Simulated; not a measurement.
# The 1T-NiS2 monolayer under a gate

Aim: charge, voltage and capacitance of the 1T-NiS2 monolayer in a field-effect set-up.

Main program and level: unnamed code; plane-wave DFT, PBE-D3(BJ), built-in PAW, in the first sound run; inputs show where later runs differ.

## (1) Starting point

The cell holds 3 atoms: 2 S and 1 Ni. Cell: a = 3.350 Å, b = 3.350 Å, c = 35.037 Å, α = 90.0°, β = 90.0°, γ = 120.0°. Vacuum lies along c.

## (2) Relaxation

The starting cell is a guess, so the in-plane lattice and the atoms are relaxed first, with the slab cut off from its images along the normal.

The input, input.yaml:

```yaml
crystal:
  lattice:
    - [3.35, 0.0, 0.0]
    - [-1.675, 2.9011851027, 0.0]
    - [0.0, 0.0, 35.0374127393]
  atoms:
    - { symbol: S, position: [0.6666666667, 0.3333333333, 0.4709251828] }
    - { symbol: Ni, position: [0.0, 0.0, 0.5] }
    - { symbol: S, position: [0.3333333333, 0.6666666667, 0.5290748172] }
  periodic: [true, true, false]
kpoints:
  mp_grid: { grid: [12, 12, 1] }
hamiltonian:
  xc: pbe
  dispersion: d3bj
scf:
  occupations: { method: fermi_dirac, width: 0.05 }
  convergence: { dr2_threshold: 1.0e-09 }
relax:
  f_tol: 0.004
  max_steps: 90
  cell: {}
output:
  write_potential: true
  write_density: true
  volumetric_format: npy
```

Command:

```sh
> dft run input.yaml --threads 4 --pin off --max-ram 8192MiB --backend cpu --events-out ev --progress --plain --runs-dir out
```

Numbers of over 12 decimals in the logs are rounded to 6 here.

What it wrote:

```text
Warning: relax.cell: scf.convergence.dr2_threshold = 1e-9 eV is looser than the 2.0704032981e-10 eV advised for a relaxation that steers and ends on the stress (1e-10 eV for each atom of the cell: 3, times the square of relax.cell.stress_2d_tol = 0.05 N/m over 12.0 Å (the atoms' height at the walk's start and 5 Å past either face), 4.154e-2 GPa, over a crystal's default 0.05). What an SCF threshold leaves in a stress goes as its square root, and in the free energy as the threshold itself, and one threshold admits the most on a small cell: [figures from the program's tests cut] Set scf.convergence.dr2_threshold to 2.0704032981e-10 eV or tighter. [rest of the remark cut]
Engine: dft, aarch64-unknown-linux-gnu
Pseudopotentials: kind: paw
Pseudopotential: S, paw, valence charge 6, recommended cutoff 420 eV (normal), S.paw
Pseudopotential: Ni, paw, valence charge 18, recommended cutoff 420 eV (normal), Ni.paw
Functional definition: PBE
  parameter kappa = 0.804
  parameter beta = 0.066725
  exchange = pbe_x(kappa = kappa, mu = beta*pi^2/3)
  correlation = pbe_c(beta = beta)
Crystal: 3 atoms, lattice volume = 340.528 Å³
Basis set: ecut = 420 eV, 6753 PW (Γ), exchange–correlation on 48×48×480 points (8 copies of the dense FFT grid, shifted against one another)
Bands: 19, of which v1, the nominal top of the filled ones, is band 15 counted from 1 (14 counted from 0)
Symmetry: 12 space group operations
Space group: P-3m1 (ITA 164), of the structure as read, at distance tolerance 7.0e-5 Å
k-points: 19 of 144
Non-local potential: S, projectors of the file, l = 0: 2, l = 1: 2, l = 2: 2
Non-local potential: Ni, projectors of the file, l = 0: 3, l = 1: 2, l = 2: 3, l = 3: 1
PAW form: soft (Blöchl's): semilocal exchange-correlation on the pseudo side does not see the compensation charge
PAW one-centre angular grid: S, 110 points (default); XC on 64 Gauss nodes
PAW one-centre angular grid: Ni, 590 points (default); XC on 64 Gauss nodes
Initial density: superposition of atomic densities (neutral atoms: chi_scale 0, normalization atom), corrected by the library's trained network
Initial wavefunctions: pseudopotential atomic-orbital guess
Functional: x = pbe(κ = 0.804, μ = 0.219515), c = pbe(β = 0.066725)
SCF iter   1: F=—  HF=-7644.989290 eV  |F-HF|=—  |Δ(HF+E_count)|=         —  Δρ=2.65e-3  dr2=1.68e-2  ethr=1.77e-3  ⟨swp⟩=13.8  Hψ=3288  notcnv=0
preconditioner: auto → Resta (q_TF=auto, 1.820 Å⁻¹)  ε∞=2.1  [insulator: Δε(μ)=0.510 eV  Ē_g=9.020 eV  σ=0.050 eV  W_gap=0.99  n_scr=20 (ndim 8)  ℏωp=9.4 eV  f_vac=0.827  D(μ)=0.03/eV (n_scr^D=0)  ε∞_Penn≈2.1  vacuum switching on, ρ_ref=5.9e-3 e/Å³]
SCF iter   2: F=—  HF=-7644.997308 eV  |F-HF|=—  |Δ(HF+E_count)|=   8.02e-3  Δρ=6.19e-3  dr2=1.00e-1  ethr=5.60e-5  ⟨swp⟩=3.4  Hψ=1115  notcnv=0
preconditioner: auto → LDOS  [insulator: Δε(μ)=0.420 eV  Ē_g=9.060 eV  σ=0.050 eV  W_gap=0.97  n_scr=20 (ndim 8)  ℏωp=9.4 eV  f_vac=0.828  D(μ)=0.07/eV (n_scr^D=2)  ε∞_Penn≈2.1  β→1.0]
SCF iter   3: F=—  HF=-7644.989151 eV  |F-HF|=—  |Δ(HF+E_count)|=   8.16e-3  Δρ=2.13e-3  dr2=1.17e-2  ethr=5.60e-5  ⟨swp⟩=3.2  Hψ=773  notcnv=0
SCF iter   4: F=—  HF=-7644.987910 eV  |F-HF|=—  |Δ(HF+E_count)|=   1.24e-3  Δρ=1.35e-4  dr2=4.49e-5  ethr=3.91e-5  ⟨swp⟩=2.7  Hψ=627  notcnv=0
SCF iter   5: F=—  HF=-7644.987973 eV  |F-HF|=—  |Δ(HF+E_count)|=   6.25e-5  Δρ=1.08e-4  dr2=2.32e-5  ethr=1.50e-7  ⟨swp⟩=3.4  Hψ=913  notcnv=0
SCF iter   6: F=—  HF=-7644.987964 eV  |F-HF|=—  |Δ(HF+E_count)|=   8.48e-6  Δρ=5.00e-5  dr2=4.73e-6  ethr=7.72e-8  ⟨swp⟩=2.7  Hψ=606  notcnv=0
SCF iter   7: F=—  HF=-7644.987958 eV  |F-HF|=—  |Δ(HF+E_count)|=   6.39e-6  Δρ=1.65e-5  dr2=5.14e-7  ethr=1.58e-8  ⟨swp⟩=2.5  Hψ=656  notcnv=0
SCF iter   8: F=—  HF=-7644.987928 eV  |F-HF|=—  |Δ(HF+E_count)|=   3.01e-5  Δρ=2.47e-6  dr2=1.34e-8  ethr=1.71e-9  ⟨swp⟩=3.0  Hψ=778  notcnv=0
SCF iter   9: F=-7644.987928 eV  HF=-7644.987928 eV  |F-HF|=6.80e-10  |Δ(HF+E_count)|=   3.91e-9  Δρ=1.40e-7  dr2=7.19e-11  ethr=3.33e-12  ⟨swp⟩=10.9  Hψ=3601  notcnv=0
SCF 1 converged in 9 iterations: F = -7644.987928 eV  dr2 = 7.19e-11
  greatest PAW one-centre occupation: 1.000 electrons in one spin orbital (limit 2), on the Ni atom at site 1 (counted from 0), in its partial waves of l = 1
relax step   1: F+E_penalty+E_count = -7644.98792786 eV  Δ(F+E_penalty+E_count) = +0.000e0 eV  max|allowed force component| = 1.949e0 eV/Å  Δτ_max = 0.0000 Å  P = +4.377 N/m  Ω = 340.528 Å³  fix = [c, alpha, beta]  reactions: c +0.000 N/m  (9 SCF iters, accepted)
Crystal: 3 atoms, lattice volume = 332.223 Å³
Basis set: ecut = 420 eV, 6597 PW (Γ), exchange–correlation on 48×48×480 points (8 copies of the dense FFT grid, shifted against one another)
Initial density: handed on by an earlier stage of this run
Initial wavefunctions: those handed on with the density
iter 1 solved again at ethr=1.23e-4 eV; its pass at ethr=3.10e-3 eV (dr2=3.68e-2 eV) is discarded
SCF iter   1: F=—  HF=-7645.254906 eV  |F-HF|=—  |Δ(HF+E_count)|=         —  Δρ=5.78e-3  dr2=3.77e-2  ethr=1.23e-4  ⟨swp⟩=3.2  Hψ=2967  notcnv=0
preconditioner: auto → Resta (q_TF=auto, 1.827 Å⁻¹)  ε∞=2.2  [insulator: Δε(μ)=0.694 eV  Ē_g=8.772 eV  σ=0.050 eV  W_gap=1.00  n_scr=20 (ndim 8)  ℏωp=9.6 eV  f_vac=0.821  D(μ)=0.00/eV (n_scr^D=0)  ε∞_Penn≈2.2  vacuum switching on, ρ_ref=5.6e-3 e/Å³]
SCF iter   2: F=—  HF=-7645.264800 eV  |F-HF|=—  |Δ(HF+E_count)|=   9.89e-3  Δρ=8.33e-3  dr2=1.68e-1  ethr=1.23e-4  ⟨swp⟩=2.3  Hψ=617  notcnv=0  recentre
SCF iter   3: F=—  HF=-7645.252911 eV  |F-HF|=—  |Δ(HF+E_count)|=   1.19e-2  Δρ=4.70e-3  dr2=4.02e-2  ethr=1.23e-4  ⟨swp⟩=3.8  Hψ=952  notcnv=0
SCF iter   4: F=—  HF=-7645.248528 eV  |F-HF|=—  |Δ(HF+E_count)|=   4.38e-3  Δρ=1.90e-3  dr2=3.25e-3  ethr=1.23e-4  ⟨swp⟩=2.5  Hψ=505  notcnv=0
SCF iter   5: F=—  HF=-7645.248712 eV  |F-HF|=—  |Δ(HF+E_count)|=   1.84e-4  Δρ=1.13e-3  dr2=2.79e-3  ethr=1.08e-5  ⟨swp⟩=3.0  Hψ=734  notcnv=0
SCF iter   6: F=—  HF=-7645.248412 eV  |F-HF|=—  |Δ(HF+E_count)|=   3.00e-4  Δρ=2.99e-4  dr2=1.47e-4  ethr=9.30e-6  ⟨swp⟩=1.5  Hψ=410  notcnv=0
SCF iter   7: F=—  HF=-7645.248401 eV  |F-HF|=—  |Δ(HF+E_count)|=   1.12e-5  Δρ=2.65e-5  dr2=1.59e-6  ethr=4.91e-7  ⟨swp⟩=2.8  Hψ=719  notcnv=0
SCF iter   8: F=—  HF=-7645.248370 eV  |F-HF|=—  |Δ(HF+E_count)|=   3.11e-5  Δρ=3.88e-6  dr2=4.78e-8  ethr=5.30e-9  ⟨swp⟩=3.3  Hψ=770  notcnv=0
SCF iter   9: F=—  HF=-7645.248370 eV  |F-HF|=—  |Δ(HF+E_count)|=   5.34e-8  Δρ=9.13e-7  dr2=1.50e-9  ethr=1.59e-10  ⟨swp⟩=3.2  Hψ=798  notcnv=0
[...]
SCF iter   1: F=—  HF=-7645.267660 eV  |F-HF|=—  |Δ(HF+E_count)|=         —  Δρ=1.37e-3  dr2=2.11e-3  ethr=6.98e-6  ⟨swp⟩=3.7  Hψ=2794  notcnv=0
preconditioner: auto → Resta (q_TF=auto, 1.828 Å⁻¹)  ε∞=2.2  [insulator: Δε(μ)=0.516 eV  Ē_g=8.661 eV  σ=0.050 eV  W_gap=0.99  n_scr=20 (ndim 8)  ℏωp=9.6 eV  f_vac=0.820  D(μ)=0.02/eV (n_scr^D=0)  ε∞_Penn≈2.2  vacuum switching on, ρ_ref=5.4e-3 e/Å³]
SCF iter   2: F=—  HF=-7645.267569 eV  |F-HF|=—  |Δ(HF+E_count)|=   9.05e-5  Δρ=1.33e-3  dr2=3.76e-3  ethr=6.98e-6  ⟨swp⟩=2.2  Hψ=493  notcnv=0
SCF iter   3: F=—  HF=-7645.268310 eV  |F-HF|=—  |Δ(HF+E_count)|=   7.40e-4  Δρ=2.08e-3  dr2=1.18e-2  ethr=6.98e-6  ⟨swp⟩=3.2  Hψ=770  notcnv=0  recentre
SCF iter   4: F=—  HF=-7645.267195 eV  |F-HF|=—  |Δ(HF+E_count)|=   1.11e-3  Δρ=1.87e-4  dr2=5.54e-5  ethr=6.98e-6  ⟨swp⟩=2.8  Hψ=650  notcnv=0
SCF iter   5: F=—  HF=-7645.267228 eV  |F-HF|=—  |Δ(HF+E_count)|=   3.27e-5  Δρ=6.61e-5  dr2=1.14e-5  ethr=1.85e-7  ⟨swp⟩=3.3  Hψ=766  notcnv=0
SCF iter   6: F=—  HF=-7645.267231 eV  |F-HF|=—  |Δ(HF+E_count)|=   3.21e-6  Δρ=6.98e-6  dr2=1.59e-7  ethr=3.79e-8  ⟨swp⟩=2.3  Hψ=567  notcnv=0
SCF iter   7: F=—  HF=-7645.267203 eV  |F-HF|=—  |Δ(HF+E_count)|=   2.82e-5  Δρ=1.61e-6  dr2=8.67e-9  ethr=5.30e-10  ⟨swp⟩=3.4  Hψ=841  notcnv=0
SCF iter   8: F=—  HF=-7645.267203 eV  |F-HF|=—  |Δ(HF+E_count)|=   2.10e-8  Δρ=6.24e-7  dr2=1.12e-9  ethr=2.89e-11  ⟨swp⟩=3.2  Hψ=727  notcnv=0
SCF iter   9: F=-7645.267203 eV  HF=-7645.267203 eV  |F-HF|=2.33e-10  |Δ(HF+E_count)|=   1.74e-9  Δρ=1.67e-7  dr2=8.12e-11  ethr=3.33e-12  ⟨swp⟩=10.6  Hψ=2643  notcnv=0
SCF 3 converged in 9 iterations: F = -7645.267203 eV  dr2 = 8.12e-11
relax step   3: F+E_penalty+E_count = -7645.26720290 eV  Δ(F+E_penalty+E_count) = -1.883e-2 eV  max|allowed force component| = 5.998e-2 eV/Å  Δτ_max = 0.0353 Å  P = +0.467 N/m  Ω = 331.864 Å³  energy of the carried Pulay correction = +2.100e-4 eV  fix = [c, alpha, beta]  reactions: c +0.000 N/m  (9 SCF iters, accepted)
[...]
relax step   4: F+E_penalty+E_count = -7645.26792600 eV  Δ(F+E_penalty+E_count) = -7.231e-4 eV  max|allowed force component| = 4.022e-3 eV/Å  Δτ_max = 0.0016 Å  P = +0.102 N/m  Ω = 333.156 Å³  energy of the carried Pulay correction = +1.784e-4 eV  fix = [c, alpha, beta]  reactions: c +0.000 N/m  (7 SCF iters, accepted)
[...]
relax step   5: F+E_penalty+E_count = -7645.26796003 eV  Δ(F+E_penalty+E_count) = -3.404e-5 eV  max|allowed force component| = 4.585e-4 eV/Å  Δτ_max = 0.0008 Å  P = +0.009 N/m  Ω = 333.647 Å³  energy of the carried Pulay correction = +1.663e-4 eV  fix = [c, alpha, beta]  reactions: c +0.000 N/m  (7 SCF iters, accepted)
Initial wavefunctions: pseudopotential atomic-orbital guess (no wavefunctions were taken with the density)
iter 1 solved again at ethr=4.20e-7 eV; its pass at ethr=3.10e-3 eV (dr2=1.26e-4 eV) is discarded
SCF iter   1: F=—  HF=-7645.267838 eV  |F-HF|=—  |Δ(HF+E_count)|=         —  Δρ=5.74e-6  dr2=1.84e-8  ethr=4.20e-7  ⟨swp⟩=5.3  Hψ=4708  notcnv=0
eigensolver tolerance schedule: the retry pair's looser diagonalisation over-reported the residual by 6831.43 of it (diagonalisation noise at 12.40 of the residual, at the tolerance the schedule requests for it); recorded, not acted on — ethr = c·dr2/N_el stays at c = 1.0e-1
preconditioner: auto → Resta (q_TF=auto, 1.826 Å⁻¹)  ε∞=2.2  [insulator: Δε(μ)=0.526 eV  Ē_g=8.635 eV  σ=0.050 eV  W_gap=0.99  n_scr=20 (ndim 8)  ℏωp=9.5 eV  f_vac=0.821  D(μ)=0.02/eV (n_scr^D=0)  ε∞_Penn≈2.2  vacuum switching on, ρ_ref=5.4e-3 e/Å³]
SCF iter   2: F=—  HF=-7645.267835 eV  |F-HF|=—  |Δ(HF+E_count)|=   2.73e-6  Δρ=1.02e-5  dr2=2.56e-7  ethr=6.15e-11  ⟨swp⟩=5.8  Hψ=1407  notcnv=0
SCF iter   3: F=—  HF=-7645.267835 eV  |F-HF|=—  |Δ(HF+E_count)|=   1.67e-7  Δρ=2.62e-5  dr2=1.83e-6  ethr=6.15e-11  ⟨swp⟩=3.2  Hψ=818  notcnv=0  recentre
SCF iter   4: F=—  HF=-7645.267835 eV  |F-HF|=—  |Δ(HF+E_count)|=   1.75e-7  Δρ=1.09e-6  dr2=1.59e-9  ethr=6.15e-11  ⟨swp⟩=3.1  Hψ=826  notcnv=0
SCF iter   5: F=-7645.267835 eV  HF=-7645.267835 eV  |F-HF|=4.58e-10  |Δ(HF+E_count)|=  8.84e-10  Δρ=4.08e-7  dr2=1.99e-10  ethr=3.33e-12  ⟨swp⟩=15.6  Hψ=3313  notcnv=0
SCF 6 converged in 5 iterations: F = -7645.267835 eV  dr2 = 1.99e-10
relax step   6: F+E_penalty+E_count = -7645.26783495 eV  Δ(F+E_penalty+E_count) = +1.251e-4 eV  max|allowed force component| = 3.718e-4 eV/Å  Δτ_max = 0.0000 Å  P = +0.007 N/m  Ω = 333.647 Å³  fix = [c, alpha, beta]  reactions: c +0.000 N/m  stress off target by 7.18e-3 N/m on what of the cell is left free  SCF on the basis re-selected at this cell (its energy is not comparable with the rows above)  (5 SCF iters)
basis re-selected at this cell: Δ(F+E_penalty+E_count) = +1.251e-4 eV, ΔP = -0.002 N/m vs the last step (what re-selecting the basis moved, of the pressure what is left beyond the Pulay correction that the steps carried, after the strain that the cell walked since its last selection, with what the two solves' SCF thresholds leave and, on support functions, any second-order correction that the steps lacked; it is no m [...]
WARN: The output density's exchange-correlation potential varies sharply where the density is thin. Do not read a vacuum level from v_tot or v_xc, or from such a field of the output density. On a cell that repeats whose density bears no net charge and no dipole along the vacuum's axis use v_es (v_loc + v_h of the components); under efield.dipole_correction with no amplitude use v_es + v_field, which holds any externa [...]
SCF converged after 5 iterations
Free energy (F): -7645.267835 eV
Harris-Foulkes:  -7645.267835 eV  (|F-HF|=4.58e-10)
Internal energy: -7645.267553 eV  (E = F + TS)
E sigma→0 (E₀):  -7645.267694 eV
Entropy (-TS):   -0.000282 eV (-0.094 meV/atom)
Fermi energy:    -5.497309 eV
--- Per-component energies (eV) ---
  E_band       = -872.941964
  E_kinetic    = 494.131127
  E_local      = -71023.558869  (includes V_loc(G=0)·N_el)
  E_nonlocal   = 687.296128
  E_hartree    = 34889.692967
  E_xc         = -278.798686
  E_vxc        = -283.953412  (∫ρ·V_xc dr)
  E_paw        = -2825.443536  (= ΣΔE_a)
  E_vpaw       = -526.242163  (= ΣTr[D̂ρ^β])
  E_aug_tail   = 0.000544  (compensation charges beyond the density's cutoff)
  E_ewald      = 30412.136558
  E_disp       = -0.723786  (pairwise vdW)
  E_smearing   = -0.000282  (= −TS)
  E_closure    = -0.000000  (closes the sum)
  Σ components = -7645.267835   (vs F -7645.267835, Δ=0.00e0)
--- Forces (eV/Å), atoms counted from 1 ---
  atom   1  S     -0.00000000     0.00000000     0.00037176
  atom   2  Ni     0.00000000     0.00000000     0.00000000
  atom   3  S     -0.00000000     0.00000000    -0.00037176
  max |Σ_I F_I| component: 2.31e-18 eV/Å
--- 2D stress c σ (N/m, compression-positive) ---
        0.007184       0.000000       0.000000
       -0.000000       0.007184      -0.000000
        0.000000      -0.000000       0.000000
  P = ½ c Tr σ = 0.0072 N/m
--- Band table (eV; the first three rows and the last of 19) ---
  k-point 0: bands = [... 11 lower, -7.1560, -6.5891, -5.7315, -5.7315, -3.8556, -3.8556, -0.5805, -0.4342]
  k-point 1: bands = [... 11 lower, -7.2533, -6.4570, -6.0268, -5.8159, -4.2283, -3.9149, -0.4406, -0.3051]
  k-point 2: bands = [... 11 lower, -7.5422, -6.5385, -6.1652, -6.0847, -4.9498, -4.0164, -0.0728, 0.0248]
  k-point 18: bands = [... 11 lower, -8.7826, -8.0328, -7.2083, -7.2083, -4.9234, -4.9234, 1.1871, 2.8882]
  the weakly bound empty levels are not read free of the cell's end (no_gap_told)
--- Relaxed structure (5 steps of the walk, 5 accepted, 1 SCFs on fresh bases) ---
  F+E_penalty+E_count = -7645.26783495 eV   max|allowed force component| = 3.718e-4 eV/Å   (the final SCF, on the basis selected at the relaxed cell)
  cell:  # Å, volume = 333.6469 Å³
    - [3.315983, 0, 0]
    - [-1.657991, 2.871725, 0]
    - [0, 0, 35.0374127393]
  atoms:
    - { symbol: S, position: [0.666667, 0.333333, 0.466331] }
    - { symbol: Ni, position: [0, 0, 0.500000] }
    - { symbol: S, position: [0.333333, 0.666667, 0.533669] }
```

Run time: 13 s. Hardware: 4 threads of Arm Neoverse V1, shared host; peak memory 0.66 GiB; 48 s of CPU time.

This run has no spin polarisation, although Ni can carry a moment.

The steps of the relaxation:

```csv
step,energy less that of the first step (eV),largest force component (eV/Å),volume (Å³)
1,0.0000,1.9490,340.53
2,-0.2604,0.4965,332.22
3,-0.2793,0.0600,331.86
4,-0.2800,0.0040,333.16
5,-0.2800,0.0005,333.65
6*,-0.2799,0.0004,333.65
```

Relaxation steps marked * repeat the geometry before them on a plane-wave basis chosen anew for their cell, so energy and pressure can jump there.

Forces are held to the 12 operations that the run works with; a distortion that breaks them can't arise in this run.

| cell as run | before | after | change |
| --- | --- | --- | --- |
| a (Å) | 3.350 | 3.316 | -1.0 % |
| b (Å) | 3.350 | 3.316 | -1.0 % |

The atoms that moved most (Å, along periodic axes as changes of fractional coordinates times the final cell, across vacuum about the mean position):

| atom | dx | dy | dz | length |
| --- | --- | --- | --- | --- |
| S1 | 0.000 | 0.000 | -0.161 | 0.161 |
| S3 | 0.000 | 0.000 | 0.161 | 0.161 |

The relaxed structure:

```xyz
3
Lattice="3.3160 0.0000 0.0000 -1.6580 2.8717 0.0000 0.0000 0.0000 35.0374" Properties=species:S:1:pos:R:3
S     1.6580    0.9572   16.3390
Ni    0.0000    0.0000   17.5187
S     0.0000    1.9145   18.6984
```

Numbers from this step:

- energy at zero smearing: -7645.2677 eV

The lattice constant a goes from 3.350 to 3.316 Å.

(Part 1 of 3 ends here.)

[Logs are printed without paths, hosts, clocks, repeated set-up lines and the standing remarks that a program may print on its own settings, such as how far it seeks lower states.]

[Hosts, paths, dates, database ids (printed as entryN), source tags and the programs' standing remarks are cut or masked in the printed files.]

[Maps of the electrostatic potential energy from the program leave out the sawtooth potential of an applied field or a dipole correction, so their vacuum need not be flat; planar profiles and work functions include it.]
